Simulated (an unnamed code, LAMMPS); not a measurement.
# Structural relaxation of a frame of liquid aqueous FeCl2 from 298 K (333 atoms), part 2 of 3

Wanted: the relaxed structure of a frame of liquid aqueous FeCl2 from 298 K (333 atoms) and its electronic structure.

unnamed code; Kohn-Sham DFT, PBE, PAW (set soft_2), plane waves.

The cell: 109 O, 218 H, 2 Fe and 4 Cl. The network of contacts between molecules at the start is that of the classical potential that made the cell. The functional has no dispersion term. The density was typed from a rule of thumb and may lie off the real one at this temperature. Without a Hubbard term or exact exchange, open shells on Fe are likely too delocalised.

So far. Step 3 (Single point at the start): Neighbours are counted within 1.21 Å (H-O), 2.52 Å (O-Fe).

### Step 4. Relaxation

The atoms are relaxed in the fixed cell, aiming at the force tolerance of the input.

input.yaml

```yaml
crystal:
  lattice:
    - [14.9357, 0.0, 0.0]
    - [0.0, 14.9357, 0.0]
    - [0.0, 0.0, 14.9357]
  atoms:
    [... the 333 atom lines of step 3 ...]
magnetization:
  spin_polarized: true
kpoints:
  mp_grid: { grid: [1, 1, 1] }
hamiltonian:
  xc: pbe
scf:
  occupations: { method: fermi_dirac, width: 0.025 }
  lower_state_search: "off"
output:
  forces: true
relax:
  f_tol: 0.05
  max_steps: 70
```

Started as:

```
$ dft run input.yaml --threads 8 --pin off --max-ram 15872MiB --backend cpu --events-out ev --progress --plain --runs-dir out
```

Numbers of over 12 decimals in the logs are rounded to 6 here.

Output:

```text
[...]
Crystal: 333 atoms, lattice volume = 3331.783 Å³
Basis set: ecut = 420 eV, 65117 PW (Γ), exchange–correlation on 200×200×200 points (8 copies of the dense FFT grid, shifted against one another)
Bands: 803, of which v1, the nominal top of the filled ones, is band 466 counted from 1 (465 counted from 0)
Symmetry: 1 space group operations
[...]
k-points: 1
[... 9 lines on functional and potentials left out ...]
Starting moments: Σ|m| = 8 μB on 2 of 333 sites
[...]
SCF iter   1: F=—  HF=-78852.524879 eV  |F-HF|=—  |Δ(HF+E_count)|=         —  Δρ=1.12e-1 (↑6.11e-2 ↓1.12e-1)  dr2=1.22e3  dr2_m=3.97e1  M=0.023 μB ∫|m|=0.587 μB  β_m=0.30  ethr=3.10e-3  ⟨swp⟩=6.0  Hψ=7479  notcnv=0  defer=429
[...]
SCF iter  28: F=-78637.086210 eV  HF=-78637.086229 eV  |F-HF|=1.84e-5  |Δ(HF+E_count)|=   5.40e-5  Δρ=2.52e-5 (↑4.59e-6 ↓2.52e-5)  dr2=2.30e-5  dr2_m=5.03e-6  M=8.024 μB ∫|m|=8.148 μB  ethr=6.71e-9  ⟨swp⟩=3.0  Hψ=3770  notcnv=0
SCF 1 converged in 28 iterations: F = -78637.086210 eV  dr2 = 2.30e-5
[...]
relax step   1: F+E_penalty+E_count = -78637.08621010 eV  Δ(F+E_penalty+E_count) = +0.000e0 eV  max|allowed force component| = 1.617e0 eV/Å  Δτ_max = 0.0000 Å  (28 SCF iters, dr2 threshold 6.25e-5 eV, accepted)
[... from here on, the SCF cycles and remarks between the steps are left out ...]
relax step   2: F+E_penalty+E_count = -78645.19081576 eV  Δ(F+E_penalty+E_count) = -8.105e0 eV  max|allowed force component| = 1.644e0 eV/Å  Δτ_max = 0.1949 Å  (12 SCF iters, dr2 threshold 1.00e-4 eV, accepted)
relax step   3: F+E_penalty+E_count = -78648.58881150 eV  Δ(F+E_penalty+E_count) = -3.398e0 eV  max|allowed force component| = 1.797e0 eV/Å  Δτ_max = 0.1950 Å  (13 SCF iters, dr2 threshold 1.00e-4 eV, accepted)
relax step   4: F+E_penalty+E_count = -78650.30045973 eV  Δ(F+E_penalty+E_count) = -1.712e0 eV  max|allowed force component| = 1.903e0 eV/Å  Δτ_max = 0.1951 Å  (12 SCF iters, dr2 threshold 1.00e-4 eV, accepted)
relax step   5: F+E_penalty+E_count = -78651.37552137 eV  Δ(F+E_penalty+E_count) = -1.075e0 eV  max|allowed force component| = 2.257e0 eV/Å  Δτ_max = 0.1920 Å  (12 SCF iters, dr2 threshold 1.00e-4 eV, accepted)
relax step   6: F+E_penalty+E_count = -78652.13491266 eV  Δ(F+E_penalty+E_count) = -7.594e-1 eV  max|allowed force component| = 2.480e0 eV/Å  Δτ_max = 0.1947 Å  (12 SCF iters, dr2 threshold 1.00e-4 eV, accepted)
relax step   7: F+E_penalty+E_count = -78652.91139226 eV  Δ(F+E_penalty+E_count) = -7.765e-1 eV  max|allowed force component| = 1.878e0 eV/Å  Δτ_max = 0.2000 Å  (12 SCF iters, dr2 threshold 1.00e-4 eV, accepted)
relax step   8: F+E_penalty+E_count = -78653.53053768 eV  Δ(F+E_penalty+E_count) = -6.191e-1 eV  max|allowed force component| = 4.719e-1 eV/Å  Δτ_max = 0.1954 Å  (12 SCF iters, dr2 threshold 1.00e-4 eV, accepted)
relax step   9: F+E_penalty+E_count = -78653.89275439 eV  Δ(F+E_penalty+E_count) = -3.622e-1 eV  max|allowed force component| = 5.244e-1 eV/Å  Δτ_max = 0.1941 Å  (14 SCF iters, dr2 threshold 1.41e-5 eV, accepted)
relax step  10: F+E_penalty+E_count = -78654.10926681 eV  Δ(F+E_penalty+E_count) = -2.165e-1 eV  max|allowed force component| = 1.219e0 eV/Å  Δτ_max = 0.1955 Å  (15 SCF iters, dr2 threshold 1.74e-5 eV, accepted)
relax step  11: F+E_penalty+E_count = -78654.32377061 eV  Δ(F+E_penalty+E_count) = -2.145e-1 eV  max|allowed force component| = 1.769e0 eV/Å  Δτ_max = 0.1944 Å  (13 SCF iters, dr2 threshold 1.00e-4 eV, accepted)
relax step  12: F+E_penalty+E_count = -78654.51365657 eV  Δ(F+E_penalty+E_count) = -1.899e-1 eV  max|allowed force component| = 1.138e0 eV/Å  Δτ_max = 0.1940 Å  (8 SCF iters, dr2 threshold 1.00e-4 eV, accepted)
relax step  13: F+E_penalty+E_count = -78654.68479893 eV  Δ(F+E_penalty+E_count) = -1.711e-1 eV  max|allowed force component| = 5.097e-1 eV/Å  Δτ_max = 0.1929 Å  (6 SCF iters, dr2 threshold 1.00e-4 eV, accepted)
relax step  14: F+E_penalty+E_count = -78654.87310086 eV  Δ(F+E_penalty+E_count) = -1.883e-1 eV  max|allowed force component| = 4.218e-1 eV/Å  Δτ_max = 0.2000 Å  (7 SCF iters, dr2 threshold 5.21e-5 eV, accepted)
relax step  15: F+E_penalty+E_count = -78655.03857617 eV  Δ(F+E_penalty+E_count) = -1.655e-1 eV  max|allowed force component| = 6.318e-1 eV/Å  Δτ_max = 0.1938 Å  (11 SCF iters, dr2 threshold 3.57e-5 eV, accepted)
relax step  16: F+E_penalty+E_count = -78655.15920469 eV  Δ(F+E_penalty+E_count) = -1.206e-1 eV  max|allowed force component| = 6.248e-1 eV/Å  Δτ_max = 0.1997 Å  (8 SCF iters, dr2 threshold 1.00e-4 eV, accepted)
relax step  17: F+E_penalty+E_count = -78655.25901005 eV  Δ(F+E_penalty+E_count) = -9.981e-2 eV  max|allowed force component| = 8.192e-1 eV/Å  Δτ_max = 0.1927 Å  (8 SCF iters, dr2 threshold 1.00e-4 eV, accepted)
relax step  18: F+E_penalty+E_count = -78655.35825140 eV  Δ(F+E_penalty+E_count) = -9.924e-2 eV  max|allowed force component| = 7.973e-1 eV/Å  Δτ_max = 0.1935 Å  (6 SCF iters, dr2 threshold 1.00e-4 eV, accepted)
relax step  19: F+E_penalty+E_count = -78655.48801829 eV  Δ(F+E_penalty+E_count) = -1.298e-1 eV  max|allowed force component| = 7.711e-1 eV/Å  Δτ_max = 0.2000 Å  (6 SCF iters, dr2 threshold 1.00e-4 eV, accepted)
relax step  20: F+E_penalty+E_count = -78655.60753307 eV  Δ(F+E_penalty+E_count) = -1.195e-1 eV  max|allowed force component| = 1.057e0 eV/Å  Δτ_max = 0.1936 Å  (6 SCF iters, dr2 threshold 1.00e-4 eV, accepted)
relax step  21: F+E_penalty+E_count = -78655.74008343 eV  Δ(F+E_penalty+E_count) = -1.326e-1 eV  max|allowed force component| = 6.540e-1 eV/Å  Δτ_max = 0.1948 Å  (6 SCF iters, dr2 threshold 1.00e-4 eV, accepted)
relax step  22: F+E_penalty+E_count = -78655.87749707 eV  Δ(F+E_penalty+E_count) = -1.374e-1 eV  max|allowed force component| = 2.761e-1 eV/Å  Δτ_max = 0.2000 Å  (7 SCF iters, dr2 threshold 1.00e-4 eV, accepted)
relax step  23: F+E_penalty+E_count = -78655.97417461 eV  Δ(F+E_penalty+E_count) = -9.668e-2 eV  max|allowed force component| = 3.782e-1 eV/Å  Δτ_max = 0.1977 Å  (10 SCF iters, dr2 threshold 1.36e-5 eV, accepted)
relax step  24: F+E_penalty+E_count = -78656.03947671 eV  Δ(F+E_penalty+E_count) = -6.530e-2 eV  max|allowed force component| = 1.852e-1 eV/Å  Δτ_max = 0.1915 Å  (7 SCF iters, dr2 threshold 2.55e-5 eV, accepted)
[...]
relax step  54: F+E_penalty+E_count = -78656.82271925 eV  Δ(F+E_penalty+E_count) = -1.781e-2 eV  max|allowed force component| = 5.932e-1 eV/Å  Δτ_max = 0.1950 Å  (11 SCF iters, accepted)
[...]
relax step  59: F+E_penalty+E_count = -78656.88708413 eV  Δ(F+E_penalty+E_count) = -1.435e-2 eV  max|allowed force component| = 3.092e-1 eV/Å  Δτ_max = 0.1666 Å  (5 SCF iters, dr2 threshold 1.00e-4 eV, accepted)
relax step  60: F+E_penalty+E_count = -78656.89801404 eV  Δ(F+E_penalty+E_count) = -1.093e-2 eV  max|allowed force component| = 1.274e-1 eV/Å  Δτ_max = 0.0915 Å  (6 SCF iters, dr2 threshold 4.68e-5 eV, accepted)
relax step  61: F+E_penalty+E_count = -78656.90875717 eV  Δ(F+E_penalty+E_count) = -1.074e-2 eV  max|allowed force component| = 2.886e-1 eV/Å  Δτ_max = 0.1825 Å  (8 SCF iters, dr2 threshold 2.75e-6 eV, accepted)
relax step  62: F+E_penalty+E_count = -78656.91654792 eV  Δ(F+E_penalty+E_count) = -7.791e-3 eV  max|allowed force component| = 9.600e-2 eV/Å  Δτ_max = 0.0758 Å  (6 SCF iters, dr2 threshold 1.41e-5 eV, accepted)
relax step  63: F+E_penalty+E_count = -78656.92313426 eV  Δ(F+E_penalty+E_count) = -6.586e-3 eV  max|allowed force component| = 1.408e-1 eV/Å  Δτ_max = 0.0704 Å  (10 SCF iters, accepted)
relax step  64: F+E_penalty+E_count = -78656.92864199 eV  Δ(F+E_penalty+E_count) = -5.508e-3 eV  max|allowed force component| = 1.740e-1 eV/Å  Δτ_max = 0.2000 Å  (12 SCF iters, accepted)
relax step  65: F+E_penalty+E_count = -78656.93353850 eV  Δ(F+E_penalty+E_count) = -4.897e-3 eV  max|allowed force component| = 2.655e-1 eV/Å  Δτ_max = 0.0844 Å  (5 SCF iters, dr2 threshold 3.03e-5 eV, accepted)
relax step  66: F+E_penalty+E_count = -78656.94055492 eV  Δ(F+E_penalty+E_count) = -7.016e-3 eV  max|allowed force component| = 2.750e-1 eV/Å  Δτ_max = 0.1339 Å  (5 SCF iters, dr2 threshold 7.05e-5 eV, accepted)
relax step  67: F+E_penalty+E_count = -78656.94638614 eV  Δ(F+E_penalty+E_count) = -5.831e-3 eV  max|allowed force component| = 2.082e-1 eV/Å  Δτ_max = 0.1116 Å  (5 SCF iters, dr2 threshold 7.56e-5 eV, accepted)
relax step  68: F+E_penalty+E_count = -78656.94932278 eV  Δ(F+E_penalty+E_count) = -2.937e-3 eV  max|allowed force component| = 8.440e-2 eV/Å  Δτ_max = 0.0584 Å  (5 SCF iters, dr2 threshold 2.48e-5 eV, accepted)
relax step  69: F+E_penalty+E_count = -78656.95087066 eV  Δ(F+E_penalty+E_count) = -1.548e-3 eV  max|allowed force component| = 6.483e-2 eV/Å  Δτ_max = 0.0223 Å  (10 SCF iters, accepted)
relax step  70: F+E_penalty+E_count = -78656.95176345 eV  Δ(F+E_penalty+E_count) = -8.928e-4 eV  max|allowed force component| = 1.852e-2 eV/Å  Δτ_max = 0.0129 Å  (8 SCF iters, accepted)
SCF converged after 8 iterations
Magnetization: 8.0000 μB (470.0000 up, 462.0000 down)
Absolute magnetization: 8.1216 μB (∫|ρ↑−ρ↓|, with the PAW one-centre terms)
[...]
Per-site moments (μB) at R_I (Å): [(0.000415081, 0.408371), (-1.2165907570512228e-6, 0.408371), (2.9789839336060712e-5, 0.411348), (5.818805772613381e-6, 0.408958), (4.372478890252309e-8, 0.408958), [...]
Free energy (F): -78656.951763 eV
[...]
Internal energy: -78656.951692 eV  (E = F + TS)
E sigma→0 (E₀):  -78656.951728 eV
Entropy (-TS):   -0.000072 eV (-0.000 meV/atom)
Fermi energy:    1.340889 eV
[...]
--- Forces (eV/Å), atoms counted from 1 ---
  atom   1  O      0.00058862     0.00044187    -0.00059094
  atom   2  H     -0.00068969    -0.00045074     0.00047053
  atom   3  H     -0.00078288    -0.00088785     0.00001447
  atom   4  O      0.00237775     0.00289856     0.00385615
  atom   5  H      0.00006779    -0.00056050    -0.00222025
  atom   6  H      0.00104428    -0.00078748    -0.00208011
  atom   7  O     -0.00135408    -0.00064336     0.00063726
  atom   8  H      0.00189466     0.00099933    -0.00120184
  atom   9  H     -0.00028718     0.00038919     0.00045131
  atom  10  O     -0.00313380    -0.00265942    -0.00319943
  atom  11  H     -0.00047983     0.00185065     0.00032631
  atom  12  H      0.00164142     0.00151182     0.00333036
  atom  13  O     -0.00195573    -0.00042547     0.00070043
  atom  14  H     -0.00092321    -0.00085097    -0.00012446
[...]
atom 332  Cl     0.00094242     0.00154603    -0.00149432
  atom 333  Cl    -0.00181835     0.00059733    -0.00119357
  max |Σ_I F_I| component: 2.34e-5 eV/Å
--- Relaxed structure (70 steps of the walk, 70 accepted, 0 SCFs on fresh bases) ---
  F+E_penalty+E_count = -78656.95176345 eV   max|allowed force component| = 1.852e-2 eV/Å
  atoms:
    - { symbol: O, position: [0.645368, 0.764818, 0.385324] }
    - { symbol: H, position: [0.640678, 0.728462, 0.440548] }
    - { symbol: H, position: [0.684391, 0.816456, 0.401710] }
    - { symbol: O, position: [0.209462, 0.269620, 0.565992] }
[...]
- { symbol: Cl, position: [0.089429, 0.673448, 0.365734] }
```

Run time: 76 min. Hardware: 8 threads of Intel Xeon at 2.70GHz, shared host; peak memory 10 GiB.

Relaxation path (22 of 70):

| step | energy less that of the first step (eV) | largest force component (eV/Å) |
| --- | --- | --- |
| 1 | 0.0000 | 1.6171 |
| 4 | -13.2143 | 1.9028 |
| 8 | -16.4443 | 0.4719 |
| 11 | -17.2376 | 1.7691 |
| 14 | -17.7869 | 0.4218 |
| 17 | -18.1728 | 0.8192 |
| 21 | -18.6539 | 0.6540 |
| 24 | -18.9533 | 0.1852 |
| 27 | -19.1000 | 0.4194 |
| 31 | -19.1835 | 0.3682 |
| 34 | -19.2523 | 0.5977 |
| 37 | -19.3647 | 0.3393 |
| 40 | -19.4478 | 0.4138 |
| 44 | -19.5072 | 0.1902 |
| 47 | -19.5592 | 0.1651 |
| 50 | -19.6339 | 0.5924 |
| 54 | -19.7365 | 0.5932 |
| 57 | -19.7732 | 0.3879 |
| 60 | -19.8118 | 0.1274 |
| 63 | -19.8369 | 0.1408 |
| 67 | -19.8602 | 0.2082 |
| 70 | -19.8656 | 0.0185 |

The atoms that moved most (Å):

| atom | dx | dy | dz | length |
| --- | --- | --- | --- | --- |
| H95 | -0.704 | 2.252 | 1.135 | 2.618 |
| H245 | -1.611 | -1.413 | 1.021 | 2.374 |
| H297 | 1.304 | 1.224 | 1.396 | 2.269 |
| H299 | 1.682 | 1.311 | 0.095 | 2.135 |
| H290 | 0.821 | 1.952 | -0.258 | 2.133 |
| O298 | 1.453 | 1.372 | -0.332 | 2.026 |
| H291 | -0.414 | 1.807 | 0.362 | 1.889 |
| H102 | -0.032 | -1.505 | -1.048 | 1.834 |

The relaxation changed the energy by -59.7 meV/atom, and atoms moved by 0.92 Å r.m.s., 2.6 Å at most.

### Step 5. Local order after relaxation

Bonds before and after, by the cutoffs listed below:

| pair | bonds before | bonds after | mean before (Å) | mean after (Å) | spread before (Å) | spread after (Å) |
| --- | --- | --- | --- | --- | --- | --- |
| H-O | 218 | 218 | 1.000 | 0.994 | 0.000 | 0.009 |
| O-Fe | 12 | 12 | 2.035 | 2.158 | 0.038 | 0.061 |

Density 1.10 g/cm³, 10.01 Å³ an atom.

Pair distribution functions g(r), in bins of 0.2 Å:

| r (Å) | total | H-H | H-O | H-Cl | H-Fe | O-O | O-Cl |
| --- | --- | --- | --- | --- | --- | --- | --- |
| 0.90 | 4.35 | 0.00 | 10.15 | 0.00 | 0.00 | 0.00 | 0.00 |
| 1.10 | 1.02 | 0.00 | 2.39 | 0.00 | 0.00 | 0.00 | 0.00 |
| 1.30 | 0.00 | 0.00 | 0.00 | 0.00 | 0.00 | 0.00 | 0.00 |
| 1.50 | 0.84 | 1.89 | 0.09 | 0.00 | 0.00 | 0.00 | 0.00 |
| 1.70 | 1.34 | 0.55 | 2.58 | 0.00 | 0.00 | 0.00 | 0.00 |
| 1.90 | 0.32 | 0.03 | 0.71 | 0.00 | 0.00 | 0.00 | 0.00 |
| 2.10 | 0.73 | 1.39 | 0.09 | 3.64 | 0.00 | 0.00 | 0.00 |
| 2.30 | 0.91 | 1.97 | 0.02 | 2.35 | 0.00 | 0.00 | 0.00 |
| 2.50 | 0.41 | 0.89 | 0.01 | 0.48 | 0.00 | 0.13 | 0.00 |
| 2.70 | 0.78 | 0.43 | 0.10 | 0.20 | 5.67 | 4.75 | 0.00 |
| 2.90 | 0.65 | 0.59 | 0.64 | 0.00 | 3.72 | 0.92 | 0.00 |
| 3.10 | 1.09 | 0.50 | 1.85 | 0.16 | 0.00 | 0.49 | 3.75 |
| 3.30 | 1.08 | 0.82 | 1.58 | 0.28 | 0.00 | 0.25 | 2.30 |
| 3.50 | 1.16 | 1.17 | 1.31 | 1.62 | 0.50 | 0.51 | 0.49 |
| 3.70 | 1.16 | 1.29 | 1.14 | 2.13 | 0.44 | 0.74 | 0.23 |
| 3.90 | 1.14 | 1.29 | 1.03 | 1.09 | 0.00 | 1.18 | 0.20 |
| 4.10 | 1.02 | 1.08 | 0.90 | 0.99 | 0.18 | 1.30 | 1.09 |
| 4.30 | 1.12 | 1.10 | 0.98 | 1.15 | 1.00 | 1.60 | 1.98 |
| 4.50 | 1.03 | 1.08 | 0.94 | 0.75 | 1.23 | 1.23 | 0.89 |
| 4.70 | 1.00 | 1.00 | 0.95 | 0.62 | 1.52 | 1.19 | 1.64 |
| 4.90 | 0.99 | 0.91 | 1.05 | 0.82 | 1.54 | 1.04 | 0.89 |
| 5.10 | 1.00 | 0.91 | 1.08 | 1.05 | 1.76 | 0.99 | 1.05 |
| 5.30 | 0.97 | 0.97 | 1.04 | 0.65 | 1.20 | 0.71 | 1.08 |
| 5.50 | 1.00 | 1.02 | 1.04 | 1.56 | 0.90 | 0.73 | 0.41 |
| 5.70 | 0.96 | 0.99 | 0.97 | 0.98 | 0.37 | 0.86 | 0.56 |
| 5.90 | 0.93 | 1.02 | 0.89 | 0.83 | 0.86 | 0.79 | 0.79 |
| 6.10 | 0.96 | 0.92 | 0.97 | 1.31 | 1.05 | 1.02 | 1.31 |
| 6.30 | 0.97 | 1.00 | 0.89 | 0.92 | 1.07 | 1.10 | 1.46 |

Bonds by pair of elements; cutoffs follow the first minimum of g(r), held within bounds set by covalent radii, and pairs that aren't listed don't count as bonded:

| pair A-B | cutoff (Å) | bonds | mean length (Å) | spread (Å) | shortest (Å) | B about A | A about B |
| --- | --- | --- | --- | --- | --- | --- | --- |
| H-O | 1.21 | 218 | 0.994 | 0.009 | 0.97 | 1 | 2 |
| O-Fe | 2.62 | 12 | 2.16 | 0.061 | 2.07 | 0.11 | 6 |

How many atoms have how many bonded neighbours:

| element | mean | 0 | 1 | 2 | 3 | 6 |
| --- | --- | --- | --- | --- | --- | --- |
| Cl | 0 | 4 | 0 | 0 | 0 | 0 |
| Fe | 6 | 0 | 0 | 0 | 0 | 2 |
| H | 1 | 0 | 218 | 0 | 0 | 0 |
| O | 2.11 | 0 | 0 | 97 | 12 | 0 |

Bond angles, per cent of each kind in bins of 5°:

| angle (°) | H-O-H | O-Fe-O | Fe-O-H |
| --- | --- | --- | --- |
| 75–80 | 0.0 | 3.3 | 0.0 |
| 80–85 | 0.0 | 10.0 | 0.0 |
| 85–90 | 0.0 | 33.3 | 0.0 |
| 90–95 | 0.0 | 26.7 | 0.0 |
| 95–100 | 1.8 | 3.3 | 0.0 |
| 100–105 | 39.4 | 3.3 | 0.0 |
| 105–110 | 56.0 | 0.0 | 8.3 |
| 110–115 | 2.8 | 0.0 | 20.8 |
| 115–120 | 0.0 | 0.0 | 12.5 |
| 120–125 | 0.0 | 0.0 | 25.0 |
| 125–130 | 0.0 | 0.0 | 25.0 |
| 130–135 | 0.0 | 0.0 | 8.3 |
| 135–140 | 0.0 | 0.0 | 0.0 |
| 140–145 | 0.0 | 0.0 | 0.0 |
| 145–150 | 0.0 | 0.0 | 0.0 |
| 150–155 | 0.0 | 0.0 | 0.0 |
| 155–160 | 0.0 | 0.0 | 0.0 |
| 160–165 | 0.0 | 0.0 | 0.0 |
| 165–170 | 0.0 | 6.7 | 0.0 |
| 170–175 | 0.0 | 3.3 | 0.0 |
| 175–180 | 0.0 | 10.0 | 0.0 |

Bond angles (no mean is given where the spread exceeds 20°):

| angle | count | mean (°) | spread (°) |
| --- | --- | --- | --- |
| H-O-H | 109 | 105 | 2.5 |
| O-Fe-O | 30 | - | - |
| Fe-O-H | 24 | 120 | 6.9 |

Hydrogen bonds between water molecules (O–O under 3.5 Å, H–O···O angle under 30°):

| hydrogen bonds to other water | molecules |
| --- | --- |
| 0 | 1 |
| 1 | 2 |
| 2 | 8 |
| 3 | 29 |
| 4 | 68 |
| 5 | 1 |

First shells of the ions:

| ion | count | shell | mean number |
| --- | --- | --- | --- |
| Cl | 4 | H within 2.9 A | 5.5 |

Bond length by coordination (bonds to H left out):

| element | coordination | atoms | mean bond length (Å) |
| --- | --- | --- | --- |
| O | 3 | 12 | 2.16 |

Counting bonds as in the table, all Fe atoms have 6, all H atoms have 1 and 89 % of O atoms have 2 bonded neighbours. The H-O-H angle averages 105° with a spread of 2°. The 109 water molecules hold 3.5 hydrogen bonds each to other water on average, with a mean O–O distance of 2.74 Å. Ion shells in this frame: Cl 5.5 (H within 2.9 Å).

[end of part 2 of 3]

[Logs are printed without paths, hosts, clocks, repeated set-up lines and the standing remarks that a program may print on its own settings, such as how far it seeks lower states.]

[Hosts, paths, dates, database ids (printed as entryN), source tags and the programs' standing remarks are cut or masked in the printed files.]
